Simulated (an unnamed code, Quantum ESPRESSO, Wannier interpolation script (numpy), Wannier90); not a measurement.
# 1T TaSe2 monolayer: intrinsic spin Hall effect, part 2 of 2

How well does 1T TaSe2 monolayer turn a charge current into a spin current?

Quantum ESPRESSO and Wannier90; PBE, plane waves, spinors with spin–orbit coupling; Wannier interpolation.

So far. Step 4 (SCF on spinors): The run, held to time reversal, converged; its Fermi energy lies at 1.74 eV on this program's zero.

### 8. Wannier90

Level of this step: PBE plane-wave DFT on spinors with spin-orbit coupling, PseudoDojo norm-conserving fully relativistic potentials; Wannier functions (Wannier90).

The subspace is chosen for smoothness across the zone with the frozen states kept; with no localisation steps the functions are the projections of the trial orbitals on that subspace.

w.win

```
num_wann = 28
num_bands = 94
exclude_bands = 1-28
dis_win_max = 21.95
dis_froz_max = 4.74
dis_num_iter = 100
dis_conv_tol = 1e-7
dis_mix_ratio = 0.8
num_iter = 0
conv_tol = 1e-6
conv_window = 4
num_print_cycles = 50
guiding_centres = true
spinors = true
spn_formatted = true
write_u_matrices = true
begin projections
f=-0.000000,0.000000,0.500000:s;d
f=0.333333,0.666667,0.601055:s;p
f=0.666667,0.333333,0.398945:s;p
end projections
begin unit_cell_cart
ang
 3.50554308 0.00000000 -0.00000000
 -1.75277154 3.03588936 -0.00000000
 -0.00000000 -0.00000000 16.35000000
end unit_cell_cart
begin atoms_frac
Ta -0.00000000 0.00000000 0.50000000
Se 0.33333333 0.66666667 0.60105456
Se 0.66666667 0.33333333 0.39894544
end atoms_frac
mp_grid = 5 5 1
begin kpoints
 0.0000000000 0.0000000000 0.0000000000
 0.0000000000 0.2000000000 0.0000000000
 0.0000000000 0.4000000000 0.0000000000
 ... (the rest of the uniform mesh)
end kpoints
```

Started as:

```
$ OMP_NUM_THREADS=1 mpirun -n 4 wannier90.x w > wannier90.out
```

The log of the run:

```text
[excerpt: banners, tables of k-points and intermediate centres left out]
                                    SYSTEM
                                    ------
                              Lattice Vectors (Ang)
                    a_1     3.505543   0.000000  -0.000000
                    a_2    -1.752772   3.035889  -0.000000
                    a_3    -0.000000  -0.000000  16.350000
                   Unit Cell Volume:     174.00391  (Ang^3)
                        Reciprocal-Space Vectors (Ang^-1)
                    b_1     1.792357   1.034818   0.000000
                    b_2     0.000000   2.069636   0.000000
                    b_3     0.000000   0.000000   0.384293
 *----------------------------------------------------------------------------*
 |   Site       Fractional Coordinate          Cartesian Coordinate (Ang)     |
 +----------------------------------------------------------------------------+
 | ta   1   0.00000   0.00000   0.50000   |   -0.00000   0.00000   8.17500    |
 | se   1   0.33333   0.66667   0.60105   |   -0.00000   2.02393   9.82724    |
 | se   2   0.66667   0.33333   0.39895   |    1.75277   1.01196   6.52276    |
 *----------------------------------------------------------------------------*
                                ------------
                                K-POINT GRID
                                ------------
             Grid size =  5 x  5 x  1      Total points =   25
 *---------------------------------- MAIN ------------------------------------*
 |  Number of Wannier Functions               :                28             |
 |  Number of Objective Wannier Functions     :                28             |
[... cut ...]
 | Iter  Delta Spread     RMS Gradient      Spread (Ang^2)  |<-- CONV
 +--------------------------------------------------------------------+<-- CONV
 Initial State
      0     0.502E+02     0.0000000000       50.2270255564  <-- CONV
 Final State
  WF centre and spread    1  ( -0.000000,  0.000000,  8.175000 )     2.56809475
  WF centre and spread    2  ( -0.000000,  0.000000,  8.175000 )     2.56809474
  WF centre and spread    3  (  0.000000, -0.000000,  8.175000 )     1.97863956
  WF centre and spread    4  ( -0.000000, -0.000000,  8.175000 )     1.97863956
  WF centre and spread    5  ( -0.000000, -0.000000,  8.175000 )     1.73500273
  WF centre and spread    6  ( -0.000000, -0.000000,  8.175000 )     1.73500273
  WF centre and spread    7  ( -0.000000,  0.000000,  8.175000 )     1.73499843
  WF centre and spread    8  ( -0.000000,  0.000000,  8.175000 )     1.73499842
  WF centre and spread    9  ( -0.000000, -0.000000,  8.175000 )     1.84932439
  WF centre and spread   10  ( -0.000000, -0.000000,  8.175000 )     1.84932439
  WF centre and spread   11  ( -0.000000,  0.000000,  8.175000 )     1.84932311
  WF centre and spread   12  ( -0.000000,  0.000000,  8.175000 )     1.84932311
  WF centre and spread   13  ( -0.000016,  2.023936,  9.814225 )     1.11358496
  WF centre and spread   14  ( -0.000016,  2.023936,  9.814225 )     1.11358496
  WF centre and spread   15  ( -0.000000,  2.023926,  9.874861 )     1.88180852
  WF centre and spread   16  ( -0.000000,  2.023926,  9.874861 )     1.88180853
  WF centre and spread   17  (  0.000016,  2.015056,  9.806274 )     1.85182585
  WF centre and spread   18  (  0.000016,  2.015056,  9.806274 )     1.85182586
  WF centre and spread   19  ( -0.000000,  2.033054,  9.806274 )     1.85184559
  WF centre and spread   20  ( -0.000000,  2.033054,  9.806274 )     1.85184561
  WF centre and spread   21  (  1.752788,  1.011954,  6.535775 )     1.11358496
  WF centre and spread   22  (  1.752788,  1.011954,  6.535775 )     1.11358495
  WF centre and spread   23  (  1.752772,  1.011963,  6.475139 )     1.88180851
  WF centre and spread   24  (  1.752772,  1.011963,  6.475139 )     1.88180851
  WF centre and spread   25  (  1.752756,  1.020833,  6.543726 )     1.85182583
  WF centre and spread   26  (  1.752756,  1.020833,  6.543726 )     1.85182582
  WF centre and spread   27  (  1.752772,  1.002835,  6.543726 )     1.85184560
  WF centre and spread   28  (  1.752772,  1.002835,  6.543726 )     1.85184558
  Sum of centres and spreads ( 14.022172, 24.287115,228.900000 )    50.22702555
         Spreads (Ang^2)       Omega I      =    39.347430743
        ================       Omega D      =     0.056326620
                               Omega OD     =    10.823268193
    Final Spread (Ang^2)       Omega Total  =    50.227025556
 Writing checkpoint file w.chk... done
 *---------------------------------------------------------------------------*
 |                               PLOTTING                                    |
 *---------------------------------------------------------------------------*
 All done: wannier90 exiting
```

Numbers from this step:

```yaml
gauge_invariant_spread: 39.35 Å²
diagonal_spread: 0.05633 Å²
off_diagonal_spread: 10.82 Å²
total_spread: 50.23 Å²
```

### 9. Check of the interpolation

Before any sum the model is held against the path.

w.win

```
(the same file with)
geninterp = true
```

Started as:

```
$ OMP_NUM_THREADS=1 postw90.x w > geninterp.out
```

The log of the run:

```text
[excerpt: banners, tables of k-points and intermediate centres left out]
                                    SYSTEM
                                    ------
                              Lattice Vectors (Ang)
                    a_1     3.505543   0.000000  -0.000000
                    a_2    -1.752772   3.035889  -0.000000
                    a_3    -0.000000  -0.000000  16.350000
                   Unit Cell Volume:     174.00391  (Ang^3)
                        Reciprocal-Space Vectors (Ang^-1)
                    b_1     1.792357   1.034818   0.000000
                    b_2     0.000000   2.069636   0.000000
                    b_3     0.000000   0.000000   0.384293
 *----------------------------------------------------------------------------*
 |   Site       Fractional Coordinate          Cartesian Coordinate (Ang)     |
 +----------------------------------------------------------------------------+
 | ta   1   0.00000   0.00000   0.50000   |   -0.00000   0.00000   8.17500    |
 | se   1   0.33333   0.66667   0.60105   |   -0.00000   2.02393   9.82724    |
 | se   2   0.66667   0.33333   0.39895   |    1.75277   1.01196   6.52276    |
 *----------------------------------------------------------------------------*
 *-------------------------------- POSTW90 -----------------------------------*
 |  Number of Wannier Functions               :                28             |
 |  Number of electrons per state             :                 1             |
 |  Scissor shift applied to conduction bands :             0.000             |
 |  Number of valence bands                   :       not defined             |
 |  Fermi energy (eV)                         :             0.000             |
 |  Output verbosity (1=low, 5=high)          :                 1             |
[... cut ...]
 *----------------------------------------------------------------------------*
 *----------------------------------------------------------------------------*
 *------------------------Generic Band Interpolation--------------------------*
 |  Compute Properties at given k-points      :                 T             |
 |  Calculate band gradients                  :                 F             |
 |  Write data into a single file             :                 T             |
 *----------------------------------------------------------------------------*
 *---------------------------------- K-MESH ----------------------------------*
 +----------------------------------------------------------------------------+
 |                    Distance to Nearest-Neighbour Shells                    |
 |                    ------------------------------------                    |
 |          Shell             Distance (Ang^-1)          Multiplicity         |
 |          -----             -----------------          ------------         |
 +----------------------------------------------------------------------------+
 | The b-vectors are chosen automatically                                     |
 | The following shells are used:                       1,  2                 |
 +----------------------------------------------------------------------------+
 |                        Shell   # Nearest-Neighbours                        |
 |                        -----   --------------------                        |
 |                          1               2                                 |
 |                          2               6                                 |
 +----------------------------------------------------------------------------+
 | Completeness relation is fully satisfied [Eq. (B1), PRB 56, 12847 (1997)]  |
 +----------------------------------------------------------------------------+
 |                  b_k Vectors (Ang^-1) and Weights (Ang^2)                  |
 |                  ----------------------------------------                  |
 |            No.         b_k(x)      b_k(y)      b_k(z)        w_b           |
 |            ---        --------------------------------     --------        |
 +----------------------------------------------------------------------------+
 |                           b_k Directions (Ang^-1)                          |
 |                           -----------------------                          |
 |            No.           x           y           z                         |
 |            ---        --------------------------------                     |
 +----------------------------------------------------------------------------+
 Reading restart information from file w.chk :
 written on   at 23:56:47 ... done
 *---------------------------------------------------------------------------*
 |                      Generic Band Interpolation routines                  |
 *---------------------------------------------------------------------------*
 |                                All done.                                  |
 *---------------------------------------------------------------------------*
 *===========================================================================*
 *===========================================================================*
 All done: postw90 exiting
```

Wannier model against the run's bands. Electronic bands along the path, in eV, zero at the Fermi level; # counts the bands kept:

```tsv
point	#9	#10	#11	#12	#13	#14	#15	#16
Γ	-0.37	-0.37	-0.05	-0.05	-0.01	-0.01	0.16	0.16
halfway	-2.08	-2.08	-1.52	-1.52	-0.53	-0.53	1.38	1.38
M	-2.58	-2.58	-1.50	-1.50	-1.06	-1.06	1.95	1.95
halfway	-3.29	-3.29	-2.67	-2.67	0.11	0.11	1.84	1.84
K	-3.41	-3.41	-3.38	-3.38	1.29	1.29	1.33	1.33
halfway	-2.87	-2.87	-1.83	-1.83	0.21	0.21	0.73	0.73
Γ	-0.37	-0.37	-0.05	-0.05	-0.01	-0.01	0.16	0.16
```

The same for DFT:

```tsv
point	#9	#10	#11	#12	#13	#14	#15	#16
Γ	-0.37	-0.37	-0.05	-0.05	-0.01	-0.01	0.16	0.16
M	-2.71	-2.71	-1.54	-1.54	-1.07	-1.07	2.04	2.04
K	-3.34	-3.34	-3.33	-3.33	1.21	1.21	1.29	1.29
Γ	-0.37	-0.37	-0.05	-0.05	-0.01	-0.01	0.16	0.16
```

Numbers from this step:

```
miss along the path near the Fermi energy, r.m.s.  : 0.028 eV
miss along the path near the Fermi energy, largest : 0.0776 eV
```

### 10. Berry-phase sums

The spin Berry curvature peaks sharply where spin–orbit coupling splits states near the Fermi energy, so the sum is repeated on finer meshes, and a temperature smooths the occupation step.

A script takes Wannier90's subspace and gauge as they are, with no iterations of its own, and reads the exact spin matrices. Pairs of states closer than 0.02 eV are damped in the spin and orbital sums (the key broadening serves the optics alone). Meshes are rounded to multiples of the Wannier mesh, and the results are averaged over the point group, which imposes its zeros and equalities. The cell holds 16.4 Å along the normal, vacuum included. Logs give S/cm of that cell; tables and results give the sheet's conductance, and components with a current or field along the normal have no meaning.

berry.in

```
seed = w
model = wannier90
reduce_mesh = true
fermi_energy = 1.74083
temperature = 100
threads = 4
electrons = 17
meshes = 55 55 1  115 115 1  170 170 1
outer_window = -13.04 21.95
frozen_window = -13.04 4.74
broadening = 0.2
```

Started as:

```
$ python berry.py berry.in
```

The log of the run:

```text
Wannier interpolation of Berry-phase quantities

 bands 94, functions 28, k-points 25 (5 5 1), neighbours 8
 states in the outer window: 82 to 92; frozen: 22 to 24
 subspace: Omega_I = 39.3474 A^2 [...]; least singular value of the projections 2.88e-01; [...]; share on the trial orbitals 0.9527
 total spread 50.2270 A^2
   n      centre (A)                     spread (A^2)
   1    0.0000    0.0000    8.1750     2.5681
   2    0.0000    0.0000    8.1750     2.5681
   3    0.0000    0.0000    8.1750     1.9786
   4    0.0000    0.0000    8.1750     1.9786
   5    0.0000    0.0000    8.1750     1.7350
   6    0.0000    0.0000    8.1750     1.7350
[...]
sums are averaged over 24 operations of the point group (12 with time reversal)
 Fermi level of the model for 17 electrons at 100 K: 1.7164 eV (-24 meV from the typed one)
 model ready after 1 s

 anomalous Hall conductivity at the Fermi level (S/cm)
   mesh            T = 0: yz          zx          xy    |  T: yz          zx          xy       seconds   points summed
   55   55    1          0.0         0.0         0.0  |         0.0         0.0         0.0       1.1      3025
  115  115    1          0.0         0.0         0.0  |         0.0         0.0         0.0       0.5      1400
  170  170    1          0.0         0.0         0.0  |         0.0         0.0         0.0       1.0      2850
 mesh 55 55 1: spin Hall z:xy x:yz y:zx    -147.0     -15.0     -12.8; orbital     -36.4      67.0     136.1; Nernst   0.000   0.000   0.000
 mesh 115 115 1: spin Hall z:xy x:yz y:zx    -184.4     -15.0     -11.1; orbital     -25.1      67.0     219.0; Nernst   0.000   0.000   0.000
 mesh 170 170 1: spin Hall z:xy x:yz y:zx    -172.2     -15.0     -11.7; orbital     -29.1      67.0     191.2; Nernst   0.000   0.000   0.000
 largest part removed by the averaging on the shifted mesh 55 55 1 (noise of model and mesh): ahc 0, shc 2, ohc 9

 at the Fermi level, T = 100 K: states below 16.999, density of states 1.717 /eV a cell
[...]
plasma energies xx yy zz (eV):    3.118    3.118    0.000
[...]
spin Hall conductivity ((hbar/e) S/cm); rows current, columns field
   x        67.6        0.0        0.0
             0.0      -67.6      -15.0
             0.0       11.7        0.0
   y         0.0      -67.6       15.0
           -67.6        0.0        0.0
           -11.7        0.0        0.0
   z         0.0     -172.2        0.0
           172.2        0.0        0.0
             0.0        0.0        0.0
 orbital (atom-centred) Hall conductivity ((hbar/e) S/cm); rows current, columns field
   x      -220.1        0.0        0.0
             0.0      220.1       67.0
             0.0     -191.2        0.0
   y         0.0      220.1      -67.0
           220.1        0.0        0.0
           191.2        0.0        0.0
   z         0.0      -29.1        0.0
            29.1        0.0        0.0
             0.0        0.0        0.0
[...]
done after 4 s
```

Run time: 4 s. Hardware: 4 threads; peak memory 0.19 GiB; 12 s of CPU time.

Counting electrons on the dense mesh moves the Fermi energy by -24 meV from the typed one; the mesh and smearing of the self-consistent run and the miss of the model all enter. All sums of the script use the moved value.

The model follows the run's bands within 1.5 eV of the Fermi energy to 28 meV r.m.s. and 78 meV at worst, inside the 50 and 400 meV that were set as limits.

On the meshes from coarse to fine the spin Hall component z:xy at 100 K reads -0.620, -0.778 and -0.727 (hbar/e) e²/h. The last step changes it by about 7 %.

T = 100 K, mesh [170, 170, 1]. The spin Hall conductivity, z:xy by shift of the Fermi energy, zero at the neutral filling:

```tsv
shift of the Fermi energy (eV)	spin Hall conductivity, z:xy ((hbar/e) e²/h)
-1.50	0.124
-1.40	0.176
-1.35	0.18
-1.25	0.188
-1.20	0.189
-1.10	0.194
-1.00	0.156
-0.95	0.128
-0.85	0.108
-0.75	0.09
-0.70	0.081
-0.60	0.052
-0.55	0.026
-0.45	-0.06
-0.35	-0.2
-0.30	-0.268
-0.20	-0.378
-0.10	-0.48
-0.05	-0.598
0.00	-0.727
0.05	-0.562
0.10	-0.528
0.20	-0.639
0.30	-0.46
0.35	-0.389
0.45	-0.358
0.55	-0.39
0.60	-0.398
0.70	-0.42
0.75	-0.435
0.85	-0.43
0.95	-0.525
1.00	-0.551
1.10	-0.553
1.20	-0.482
1.25	-0.398
1.35	0.133
1.40	-0.167
1.50	-0.249
```

The orbital current is built from atom-centred L of all projected shells; its size, and at times its sign, hang on that choice and on the model.

T = 100 K, mesh [170, 170, 1]. Orbital Hall conductivity, z:xy against shift of the Fermi energy, zero at the neutral filling:

```tsv
shift of the Fermi energy (eV)	orbital Hall conductivity, z:xy ((hbar/e) e²/h)
-1.50	1.57
-1.40	0.04
-1.30	-0.706
-1.20	-1.10
-1.10	-1.33
-1.00	-1.01
-0.90	-0.372
-0.80	-0.04
-0.65	0.163
-0.55	0.172
-0.45	0.115
-0.35	0.025
-0.25	-0.039
-0.15	-0.09
-0.05	-0.129
0.00	-0.123
0.05	-0.162
0.15	0.496
0.25	0.014
0.35	-0.661
0.45	-1.33
0.55	-2.02
0.65	-2.78
0.80	-3.65
0.90	-3.72
1.00	-3.58
1.10	-3.31
1.20	-2.99
1.30	-3.07
1.40	-1.70
1.50	-0.941
```

### 11. A check by hand

The log gives -172.2 (ħ/e) × S/cm for a cell 16.35 Å high. A sheet's conductance is that value times the height: -172.2 S/cm × 16.35×10⁻⁸ cm = -2.815×10⁻⁵ S. One quantum is e²/h = 3.874×10⁻⁵ S, so the sheet carries -0.727 (ħ/e) × e²/h, whatever the vacuum.

### 12. Results

```yaml
spin_hall_conductivity_z_xy_spin_current_field_at_100_k: -0.727 (hbar/e) e²/h
orbital_hall_conductivity_z_xy_at_100_k_atom_centred_l_of_all_projected_shells: -0.123 (hbar/e) e²/h
wannier_functions: 28, miss along the path 28 meV r.m.s. near the Fermi energy
```

What this shows: The spin Hall conductivity z:xy is -0.727 (hbar/e) e²/h. Within ±1.0 eV this spin Hall component is largest in size, about -0.73, with the Fermi energy shifted by 0.00 eV, and it changes sign in that range; away from zero shift the mesh wasn't checked. Only the intrinsic part is computed; wherever there are carriers, scattering adds side-jump and skew parts of either sign.

[Logs and program files are shortened in this print: banners, set-up blocks, solver, clock and traceback lines can be left out without a mark of their own.]

[Logs are printed without paths, hosts, clocks, repeated set-up lines and the standing remarks that a program may print on its own settings, such as how far it seeks lower states.]

[Hosts, paths, dates, database ids (printed as entryN), source tags and the programs' standing remarks are cut or masked in the printed files.]

[Where a cell is said to come from a database of computed structures, the database is the Materials Project.]

[Lattice constants of own cells that a recipe calls measured were typed without a cited source.]

[This study's Quantum ESPRESSO runs used version 7.5.]
